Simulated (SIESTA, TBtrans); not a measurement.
# Transport through 17 atomic layers of GaSb(001), Sb-terminated, between W(100) leads (relaxed at zero bias, lead layers held), part 2 of 3

Which level of theory is enough for the transmission of 17 atomic layers of GaSb(001), Sb-terminated, between W(100) leads (relaxed at zero bias, lead layers held)? The current runs along the third cell vector; the first and last atoms are layers of the leads.

SIESTA 5.4.2 and TBtrans 5.4.2; PBE, numerical atomic orbitals (DZP), PseudoDojo norm-conserving files converted to PSML; other levels are named step by step (the session's first sound run).

So far. Step 2 (Relaxation with the leads held): The path lists 10 of the run's 11 geometries; the energy of the last one is missing from the table. From the first geometry to the last the energy changes by -1.07 eV. Step 3 (One principal layer of the lead): SIESTA lists orbital radii in bohr. The longest on the lead's atoms, 6.68 bohr, is 3.54 Å, so two such orbitals overlap up to 7.07 Å; the nearest atoms of layers two apart are 8.26 Å apart.

**4. The junction at zero bias, case PBE, DZP, periodic**

This step: PBE, numerical atomic orbitals (DZP), PseudoDojo norm-conserving files converted to PSML; periodic run of the junction (SIESTA 5.4.2).

System of this step: 17 atomic layers of GaSb(001), Sb-terminated, between W(100) leads as built, then relaxed. The cell holds 43 atoms: 26 W, 9 Sb and 8 Ga. Cell: a = 4.497 Å, b = 4.497 Å, c = 47.695 Å, α = 90.0°, β = 90.0°, γ = 90.0°. Regions: left electrode layer, 8 atoms (8 W); scattering region, 27 atoms (10 W, 9 Sb and 8 Ga); right electrode layer, 8 atoms (8 W). The structure's axis is c.

The junction runs as a periodic cell, and its Hamiltonian is saved for the transmission.

DEV.fdf reads:

```
SystemLabel DEV
NumberOfAtoms 43
NumberOfSpecies 3
%block ChemicalSpeciesLabel
  1 74 W
  2 51 Sb
  3 31 Ga
%endblock ChemicalSpeciesLabel
LatticeConstant 1.0 Ang
%block LatticeVectors
  4.497199 0.000000 0.000000
  0.000000 4.497199 0.000000
  0.000000 0.000000 47.694821
%endblock LatticeVectors
AtomicCoordinatesFormat Ang
%block AtomicCoordinatesAndAtomicSpecies
  0.000000 0.000000 0.795000 1
  2.248600 2.248600 0.795000 1
  2.248600 0.000000 2.385000 1
  0.000000 2.248600 2.385000 1
  0.000000 0.000000 3.975000 1
  2.248600 2.248600 3.975000 1
  2.248600 0.000000 5.565000 1
  0.000000 2.248600 5.565000 1
  0.000002 0.000002 7.149343 1
  2.248598 2.248598 7.206147 1
  2.248601 0.000003 8.695449 1
  0.000003 2.248601 8.680535 1
  0.000000 0.000000 10.447028 2
  2.248600 0.000000 12.309312 3
  2.248600 2.248600 13.858928 2
  0.000000 2.248600 15.442337 3
  0.000000 0.000000 16.969462 2
  2.248600 0.000000 18.495180 3
  2.248599 2.248600 20.009584 2
  -0.000000 2.248600 21.531621 3
  0.000000 0.000000 23.052614 2
  2.248600 0.000000 24.573337 3
  2.248600 2.248600 26.094986 2
  0.000001 2.248600 27.609203 3
  0.000000 0.000000 29.135389 2
  2.248600 0.000000 30.662889 3
  2.248600 2.248600 32.245975 2
  0.000000 2.248600 33.793830 3
  0.000000 0.000000 35.655145 2
  2.248600 0.000000 37.427511 1
  0.000000 2.248600 37.410568 1
  0.000001 0.000001 38.957879 1
  2.248600 2.248600 38.900358 1
  2.248600 0.000001 40.548812 1
  0.000001 2.248600 40.553495 1
  0.000000 0.000000 42.129821 1
  2.248600 2.248600 42.129821 1
  2.248600 0.000000 43.719821 1
  0.000000 2.248600 43.719821 1
  0.000000 0.000000 45.309821 1
  2.248600 2.248600 45.309821 1
  2.248600 0.000000 46.899821 1
  0.000000 2.248600 46.899821 1
%endblock AtomicCoordinatesAndAtomicSpecies
XC.Functional GGA
XC.Authors PBE
PAO.BasisSize DZP
PAO.EnergyShift 0.01 Ry
PAO.SplitNorm 0.15
Mesh.Cutoff 300 Ry
ElectronicTemperature 300 K
Spin non-polarized
MaxSCFIterations 200
SCF.MustConverge true
SCF.DM.Tolerance 0.0001
SCF.H.Tolerance 0.001 eV
SCF.Mixer.Method Pulay
SCF.Mixer.Weight 0.05
SCF.Mixer.History 10
WriteMullikenPop 1
%block kgrid.MonkhorstPack
  6 0 0 0.0
  0 6 0 0.0
  0 0 2 0.0
%endblock kgrid.MonkhorstPack
%block TS.Elecs
  Left
  Right
%endblock TS.Elecs
%block TS.Elec.Left
  HS ELEC.TSHS
  DM-init bulk
  chemical-potential Left
  semi-inf-direction -A3
  electrode-position 1
  bulk true
  Eta 0.0001 eV
  Out-of-core true
  tbt.Out-of-core false
%endblock TS.Elec.Left
%block TS.Elec.Right
  HS ELEC.TSHS
  DM-init bulk
  chemical-potential Right
  semi-inf-direction +A3
  electrode-position end -1
  bulk true
  Eta 0.0001 eV
  Out-of-core true
  tbt.Out-of-core false
%endblock TS.Elec.Right
%block TS.ChemPots
  Left
  Right
%endblock TS.ChemPots
%block TS.ChemPot.Left
  mu V/2
  contour.eq
    begin
      C-Left
      T-Left
    end
%endblock TS.ChemPot.Left
%block TS.Contour.C-Left
  part circle
  from -100.0 eV + V/2 to -10 kT + V/2
  points 40
  method g-legendre
%endblock TS.Contour.C-Left
%block TS.Contour.T-Left
  part tail
  from prev to inf
  points 10
  method g-fermi
%endblock TS.Contour.T-Left
%block TS.ChemPot.Right
  mu -V/2
  contour.eq
    begin
      C-Right
      T-Right
    end
%endblock TS.ChemPot.Right
%block TS.Contour.C-Right
  part circle
  from -100.0 eV - V/2 to -10 kT - V/2
  points 40
  method g-legendre
%endblock TS.Contour.C-Right
%block TS.Contour.T-Right
  part tail
  from prev to inf
  points 10
  method g-fermi
%endblock TS.Contour.T-Right
TS.Elecs.Neglect.Principal true
TS.Contours.Eq.Pole 2.5 eV
%block TS.Contours.nEq
  neq
%endblock TS.Contours.nEq
%block TS.Contour.nEq.neq
  part line
  from -|V|/2 - 5 kT to |V|/2 + 5 kT
  delta 0.02 eV
  method mid-rule
%endblock TS.Contour.nEq.neq
Diag.ParallelOverK true
SaveElectrostaticPotential true
DM.UseSaveDM true
SolutionMethod diagon
TS.HS.Save true
```

The run is started by

```bash
$ OMP_NUM_THREADS=1 mpirun -n 4 siesta DEV.fdf > periodic.scf0.out
```

What it wrote:

```text
[set-up: chosen lines alone; mixer, timer, moment and ruler lines and repeats of a warning are left out throughout]
                           *  WELCOME TO SIESTA  *
reinit: Reading from file DEV.fdf
reinit: System Label: DEV
Semicore shell(s) with  8 electrons included in the valence for W
Semicore shell(s) with 10 electrons included in the valence for Sb
Semicore shell(s) with 10 electrons included in the valence for Ga
# WARNING: This information might be incomplete!
siesta: System type = bulk
initatomlists: Number of atoms, orbitals, and projectors:     43   800  1138
redata: Spin configuration                          = none
redata: Mesh Cutoff                                 =   300.0000 Ry
redata: Max. number of SCF Iter                     =      200
Total number of electrons:   603.000000
siesta: k-grid: Number of k-points = 46
Attempting to read DM from file... Failed...
InitMesh: MESH = 48 x 48 x 500 = 1152000
InitMesh: Mesh cutoff (required, used) =   300.000   303.738 Ry
[...]
iscf     Eharris(eV)        E_KS(eV)     FreeEng(eV)     dDmax    Ef(eV) dHmax(eV)
   scf:    1   -91973.219900   -92365.664466   -92365.694283  1.339976 -2.478829 91.926778
   scf:    2   -32088.943465   -73484.493424   -73484.573058  1.420497 -3.726456988.625344
   scf:    3   -90597.888300   -92483.353642   -92483.387266  1.440887 -2.625643 54.990600
   scf:    4   -92518.198981   -92510.384451   -92510.422189  0.063298 -2.696307 35.989155
   scf:    5   -92522.329145   -92521.130976   -92521.173955  0.040053 -2.717525 28.278425
   scf:    6   -92530.163549   -92525.975707   -92526.017181  0.015796 -2.769153 25.249383
   scf:    7   -92535.546251   -92538.363318   -92538.411251  0.107029 -3.008648  8.194118
   scf:    8   -92539.286534   -92542.408444   -92542.457734  0.158891 -3.342301  7.095628
   scf:    9   -92544.031058   -92543.756261   -92543.806289  0.027407 -3.392872  8.630181
   scf:   10   -92541.839231   -92543.388968   -92543.438087  0.020010 -3.388451  9.544170
   scf:   11   -92544.132677   -92545.012100   -92545.065276  0.033744 -3.390333  2.826358
   scf:   12   -92545.399166   -92545.342739   -92545.396427  0.008565 -3.389163  2.490759
   scf:   13   -92545.415656   -92545.422949   -92545.477264  0.006859 -3.375072  1.520742
   scf:   14   -92545.361755   -92545.449819   -92545.504520  0.004282 -3.362647  1.037638
   scf:   15   -92545.473480   -92545.471058   -92545.525612  0.001865 -3.369591  0.192617
   scf:   16   -92545.472726   -92545.472054   -92545.526600  0.000567 -3.370153  0.124785
   scf:   17   -92545.474761   -92545.474183   -92545.528783  0.002410 -3.368376  0.185415
   scf:   18   -92545.475707   -92545.475287   -92545.529872  0.000951 -3.368648  0.052685
   scf:   19   -92545.475550   -92545.475429   -92545.530020  0.000460 -3.368520  0.046282
   scf:   20   -92545.475593   -92545.475520   -92545.530118  0.000482 -3.368918  0.027031
   scf:   21   -92545.475634   -92545.475582   -92545.530183  0.000480 -3.369221  0.019209
   scf:   22   -92545.475643   -92545.475615   -92545.530216  0.000247 -3.369192  0.010314
   scf:   23   -92545.475660   -92545.475638   -92545.530238  0.000112 -3.368951  0.008727
   scf:   24   -92545.475716   -92545.475681   -92545.530275  0.000357 -3.368275  0.004788
   scf:   25   -92545.475693   -92545.475687   -92545.530278  0.000080 -3.368100  0.002361
   scf:   26   -92545.475695   -92545.475692   -92545.530281  0.000085 -3.367930  0.001560
   scf:   27   -92545.475694   -92545.475693   -92545.530281  0.000025 -3.367887  0.001560
   scf:   28   -92545.475698   -92545.475695   -92545.530282  0.000118 -3.367787  0.001081
   scf:   29   -92545.475696   -92545.475696   -92545.530283  0.000023 -3.367787  0.000624
SCF Convergence by DM+H criterion
max |DM_out - DM_in|         :     0.0000227494
max |H_out - H_in|      (eV) :     0.0006235437
SCF cycle converged after 29 iterations
[...]
siesta: E_KS(eV) =           -92545.4757
[...]
Max    0.354244    constrained
[...]
siesta: Final energy (eV):
siesta:  Band Struct. =  -16512.872379
siesta:       Kinetic =   40968.030252
siesta:       Hartree =  194253.049370
siesta:         Edftu =       0.000000
siesta:       Eso     =       0.000000
siesta:    Ext. field =       0.000000
siesta:         Exch. =  -20480.051445
siesta:         Corr. =   -1347.088217
siesta:     Bulk bias =       0.000000
siesta:   Exch.-corr. =  -21827.139662
siesta:  Ion-electron = -431609.341592
siesta:       Ion-ion =  125669.925936
siesta:       Ekinion =       0.000000
siesta: D3 dispersion =       0.000000
siesta:         Total =  -92545.475696
siesta:         Fermi =      -3.367787
[...]
WARNING: BASIS_ENTHALPY and BASIS_HARRIS_ENTHALPY files are deprecated. They will be removed in future releases.
[...]
Job completed
Job completed
```

The job ended after 15 min (4 MPI ranks of Arm Neoverse V1, shared host; peak memory 2 GiB).

This step gave:

- free energy: -92545.5303 eV
- Fermi energy: -3.368 eV
- orbitals: 800
- lead step: 0.05069 eV

This run is periodic; the leads' self-energies come in only at the next step. Counted from each run's Fermi level, the end layer's on-site energies lie 0.051 eV from those of the bulk electrode, a step that scatters a little. The largest force on an atom between the electrode layers is 0.35 eV/Å.

**5. Transmission at zero bias, case PBE, DZP, periodic**

This step: PBE, numerical atomic orbitals (DZP), PseudoDojo norm-conserving files converted to PSML; Hamiltonian of the periodic cell between leads' self-energies (TBtrans 5.4.2).

T(E) comes from the Green function of the saved Hamiltonian with both leads attached, energy by energy.

TBT.fdf reads:

```
TS.Voltage 0 eV
TBT.HS DEV.TSHS
%block TBT.k
  12 0 0 0.0
  0 12 0 0.0
  0 0 1 0.0
%endblock TBT.k
%block TBT.Contour.line
  from -1.02 eV to 1.02 eV
  delta 0.04 eV
  method mid-rule
%endblock TBT.Contour.line
TBT.T.Bulk true
TBT.DOS.Gf true
TBT.T.Eig 0
TBT.Elecs.Eta 0.0001 eV
%include DEV.fdf
```

The run is started by

```bash
$ OMP_NUM_THREADS=1 mpirun -n 4 tbtrans TBT.fdf > periodic.tbt0.out
```

What it wrote:

```text
[set-up: chosen lines alone; mixer, timer, moment and ruler lines and repeats of a warning are left out throughout]
                           *  WELCOME TO TBtrans  *
reinit: Reading from file TBT.fdf
reinit: System Label: DEV
tbt: Number of transport k-points = 74
tbt: Electronic temperature (reference)             =  300.0000 K
tbt: No applied bias
tbt:           >> Electrodes <<
tbt: >> Left
tbt:   Chemical shift                               =    0.000000 eV
tbt:   Electronic temperature                       =  300.000000 K
tbt:   Electrode self-energy imaginary Eta          =  0.1000E-03 eV
tbt: >> Right
tbt:   Chemical shift                               =    0.000000 eV
tbt:   Electronic temperature                       =  300.000000 K
tbt:   Electrode self-energy imaginary Eta          =  0.1000E-03 eV
ts:              >> TBtrans contour <<
 Left principal cell is perfect!
 Right principal cell is perfect!
Region (27): [A]-device
  [ 9 -- 35 ]
  [ 1 -- 8 ]
  [ 9 -- 14 ]
  [ 36 -- 43 ]
  [ 29 -- 35 ]
Region (5): [TRI] device region
tbt: [memory] sum of electrode and sparse: 24.125 MB
tbt: Estimated file size of DEV.TBT.nc: 11.571 MB
[...]
Currents (ensure entire Fermi function window):
Left -> Right, V [V] / I [A]:  0.00000     V /  0.00000     A
Left -> Right, V [V] / P [W]:  0.00000     V /  0.00000     W
```

Wall time 6.8 min (4 MPI ranks); peak memory 0.29 GiB.

Numbers from this step:

```yaml
transmission_at_the_fermi_level: 0.04145
open_channels_of_the_lead: 2.568
conductance: 0.04571 G₀
conductance_per_area: 1.75e13 S/m²
```

One spin. Table of transmission by energy, zero at the Fermi level:

| energy (eV) | transmission |
| --- | --- |
| -1.000 | 0.0666 |
| -0.960 | 0.0730 |
| -0.920 | 0.135 |
| -0.880 | 0.112 |
| -0.840 | 0.0595 |
| -0.800 | 0.0494 |
| -0.720 | 0.0461 |
| -0.680 | 0.0928 |
| -0.640 | 0.0638 |
| -0.560 | 0.0197 |
| -0.520 | 0.0550 |
| -0.480 | 0.111 |
| -0.440 | 0.107 |
| -0.400 | 0.0765 |
| -0.360 | 0.0347 |
| -0.280 | 0.0284 |
| -0.240 | 0.0276 |
| -0.200 | 0.0342 |
| -0.120 | 0.0626 |
| -0.080 | 0.0674 |
| -0.040 | 0.0618 |
| 0.000 | 0.0414 |
| 0.040 | 0.0333 |
| 0.080 | 0.0399 |
| 0.120 | 0.0251 |
| 0.200 | 0.0362 |
| 0.240 | 0.0379 |
| 0.280 | 0.0302 |
| 0.360 | 0.0376 |
| 0.400 | 0.0489 |
| 0.440 | 0.0489 |
| 0.520 | 0.0841 |
| 0.560 | 0.124 |
| 0.600 | 0.155 |
| 0.640 | 0.104 |
| 0.680 | 0.0934 |
| 0.720 | 0.116 |
| 0.800 | 0.191 |
| 0.840 | 0.173 |
| 0.880 | 0.162 |
| 0.920 | 0.181 |
| 0.960 | 0.157 |
| 1.000 | 0.169 |

At the mean Fermi level; k in fractions of b1, b2. Transmission by k, the first 40 of 74 rows:

| k1 | k2 | weight | t |
| --- | --- | --- | --- |
| -0.4167 | 0 | 0.01389 | 0.003641 |
| -0.3333 | 0 | 0.01389 | 0.01926 |
| -0.25 | 0 | 0.01389 | 0.07272 |
| -0.1667 | 0 | 0.01389 | 0.3813 |
| -0.08333 | 0 | 0.01389 | 0.6298 |
| 0 | 0 | 0.006944 | 5.17e-4 |
| 0.5 | 0 | 0.006944 | 2.19e-7 |
| -0.4167 | 0.08333 | 0.01389 | 8.25e-5 |
| -0.3333 | 0.08333 | 0.01389 | 0.009898 |
| -0.25 | 0.08333 | 0.01389 | 0.02145 |
| -0.1667 | 0.08333 | 0.01389 | 9.89e-4 |
| -0.08333 | 0.08333 | 0.01389 | 0.3126 |
| 0 | 0.08333 | 0.01389 | 0.6253 |
| 0.08333 | 0.08333 | 0.01389 | 0.3126 |
| 0.1667 | 0.08333 | 0.01389 | 9.89e-4 |
| 0.25 | 0.08333 | 0.01389 | 0.02145 |
| 0.3333 | 0.08333 | 0.01389 | 0.009898 |
| 0.4167 | 0.08333 | 0.01389 | 8.25e-5 |
| 0.5 | 0.08333 | 0.01389 | 1.54e-9 |
| -0.4167 | 0.1667 | 0.01389 | 8.56e-6 |
| -0.3333 | 0.1667 | 0.01389 | 2.77e-7 |
| -0.25 | 0.1667 | 0.01389 | 4.93e-5 |
| -0.1667 | 0.1667 | 0.01389 | 0.02401 |
| -0.08333 | 0.1667 | 0.01389 | 9.74e-4 |
| 0 | 0.1667 | 0.01389 | 0.3431 |
| 0.08333 | 0.1667 | 0.01389 | 9.74e-4 |
| 0.1667 | 0.1667 | 0.01389 | 0.02401 |
| 0.25 | 0.1667 | 0.01389 | 4.93e-5 |
| 0.3333 | 0.1667 | 0.01389 | 2.77e-7 |
| 0.4167 | 0.1667 | 0.01389 | 8.56e-6 |
| 0.5 | 0.1667 | 0.01389 | 9.64e-13 |
| -0.4167 | 0.25 | 0.01389 | 3.01e-6 |
| -0.3333 | 0.25 | 0.01389 | 1.93e-5 |
| -0.25 | 0.25 | 0.01389 | 4.89e-8 |
| -0.1667 | 0.25 | 0.01389 | 1.08e-4 |
| -0.08333 | 0.25 | 0.01389 | 0.02287 |
| 0 | 0.25 | 0.01389 | 0.08329 |
| 0.08333 | 0.25 | 0.01389 | 0.02287 |
| 0.1667 | 0.25 | 0.01389 | 1.08e-4 |
| 0.25 | 0.25 | 0.01389 | 4.89e-8 |

Mulliken DOS an atom, one spin over height of the atomic layer and energy from the Fermi level.

Ten even steps from '0' (0.01 states/eV) to '9' (2.37 states/eV), each cell a mean:
```
2100100000000000100117
1110100000000000101115
1100000000000000000116
1100000000000000000118
1100000000000000000114
1100000000000000000103
1100000000000000000103
0100000000000000000102
1210000000000000000102
0100000000000000001202
1200000000000000000202
1200000000000000001202
1210000000000000001202
1200000000000000011312
1310000000000000000202
2921100000000000024934
1200000000000000011512
1200000000000000000312
1200000000000000000213
2200000000000000000112
1100000000000000000112
1100000000000000000112
```
Columns: height of the atomic layer (Å) from 7.18 to 40.6 (not evenly spaced); rows upwards: energy from the Fermi level (eV) from -1 to 1.

One spin. Open channels of the lead against energy, zero at the Fermi level:

| energy (eV) | open channels of the lead |
| --- | --- |
| -1.000 | 2.68 |
| -0.920 | 2.73 |
| -0.800 | 2.54 |
| -0.720 | 2.49 |
| -0.600 | 2.43 |
| -0.520 | 2.49 |
| -0.440 | 2.35 |
| -0.320 | 2.24 |
| -0.240 | 2.29 |
| -0.160 | 2.37 |
| -0.040 | 2.33 |
| 0.000 | 2.57 |
| 0.040 | 2.60 |
| 0.160 | 2.85 |
| 0.240 | 2.93 |
| 0.320 | 3.21 |
| 0.440 | 3.60 |
| 0.520 | 3.62 |
| 0.600 | 3.73 |
| 0.720 | 4.22 |
| 0.800 | 4.44 |
| 0.920 | 4.64 |
| 1.000 | 4.69 |

One spin; device region. The density of states, device by energy, zero at the Fermi level; read off at these points:

energy (eV), density of states, device (states/eV) and a bar from the least value:
```
   -1.000        4.5 
   -0.920        6.1 ###
   -0.880        5.5 ##
   -0.800        4.8 #
   -0.760        7.9 ######
   -0.720        5.4 ##
   -0.640        6.6 ####
   -0.600        6.1 ###
   -0.520        7.2 #####
   -0.440       17.1 #######################
   -0.400       21.3 ##############################
   -0.360        6.3 ###
   -0.320        6.6 ####
   -0.240        5.5 ##
   -0.200        9.9 ##########
   -0.160        5.9 ###
   -0.120        6.8 ####
   -0.040        7.7 ######
    0.000        5.0 #
    0.040        5.6 ##
    0.120        6.1 ###
    0.160        4.4 
    0.240        6.5 ####
    0.320        4.6 #
    0.360        4.3 
    0.440        5.4 ##
    0.520        5.4 ##
    0.600        7.6 ######
    0.640        6.8 #####
    0.720       10.7 ###########
    0.800        8.3 #######
    0.880        9.0 ########
    0.920        9.9 ##########
    1.000       11.3 ############
```

The conductance is 0.0457 G0. That is a thermal mean; T at the Fermi level itself gives 0.0414 G0, and T(E) is not smooth near it. The layers next to the electrodes carry up to 2.8 times the density of states of their neighbours, as a mean over the energy window, which a clean join to the bulk electrodes would not give, so these densities of states aren't the junction's own. In two junctions of this kind that were run again with their own Hamiltonian in the electrode layers, the excess vanished and the conductance moved by 4 and 5 % (one of them with a smaller broadening too); single k-points can move more. By hand: With G0 = 2e²/h = 77.48 µS, G = 0.0457 × 77.48 µS = 3.54 µS, a resistance of 282 kΩ a cell. Per area that is a resistance of 0.0571 Ω µm². The largest transmission lies at k = (-0.08, 0.00), 0.63.

**6. The junction at zero bias, case basis SZP**

This step: PBE, numerical atomic orbitals (SZP), PseudoDojo norm-conserving files converted to PSML; periodic run of the junction (SIESTA 5.4.2).

Changed here: basis SZP. A smaller basis is cheaper as a rule and a larger one more complete; the conductance shows what that is worth. The electrode was run again at this level first.

DEV.fdf: that of step 4 with these lines changed.

```diff
@@ -62,3 +62,3 @@
 XC.Authors PBE
-PAO.BasisSize DZP
+PAO.BasisSize SZP
 PAO.EnergyShift 0.01 Ry
```

The run is started by

```bash
$ OMP_NUM_THREADS=1 mpirun -n 4 siesta DEV.fdf > szp.scf0.out
```

What it wrote:

```text
[...]
initatomlists: Number of atoms, orbitals, and projectors:     43   576  1138
siesta: k-grid: Number of k-points = 46
Attempting to read DM from file... Failed...
InitMesh: MESH = 48 x 48 x 500 = 1152000
[...]
iscf     Eharris(eV)        E_KS(eV)     FreeEng(eV)     dDmax    Ef(eV) dHmax(eV)
[...]
scf:   26   -92537.603097   -92537.603093   -92537.652851  0.000107 -3.363631  0.001617
   scf:   27   -92537.603094   -92537.603094   -92537.652852  0.000019 -3.363603  0.001562
   scf:   28   -92537.603095   -92537.603094   -92537.652852  0.000017 -3.363576  0.001164
   scf:   29   -92537.603096   -92537.603095   -92537.652852  0.000012 -3.363561  0.000983
[...]
SCF Convergence by DM+H criterion
max |DM_out - DM_in|         :     0.0000121720
max |H_out - H_in|      (eV) :     0.0009829139
SCF cycle converged after 29 iterations
siesta:         Total =  -92537.603095
siesta:         Fermi =      -3.363561
Job completed
```

Run time: 6.1 min. Hardware: 4 MPI ranks; peak memory 1.6 GiB.

This step gave:

| Quantity | Value |
| --- | --- |
| free energy | -92537.6529 eV |
| Fermi energy | -3.364 eV |
| orbitals | 576 |
| lead step | 0.05198 eV |

Counted from each run's Fermi level, the end layer's on-site energies lie 0.052 eV from those of the bulk electrode, a step that scatters a little. The largest force on an atom between the electrode layers is 0.43 eV/Å.

(Continued in part 3 of 3.)

[Logs are printed without paths, hosts, clocks, repeated set-up lines and the standing remarks that a program may print on its own settings, such as how far it seeks lower states.]

[Hosts, paths, dates, database ids (printed as entryN), source tags and the programs' standing remarks are cut or masked in the printed files.]

[The hand estimate by Mott's formula is printed only where it lies within 25 % of the full integral.]
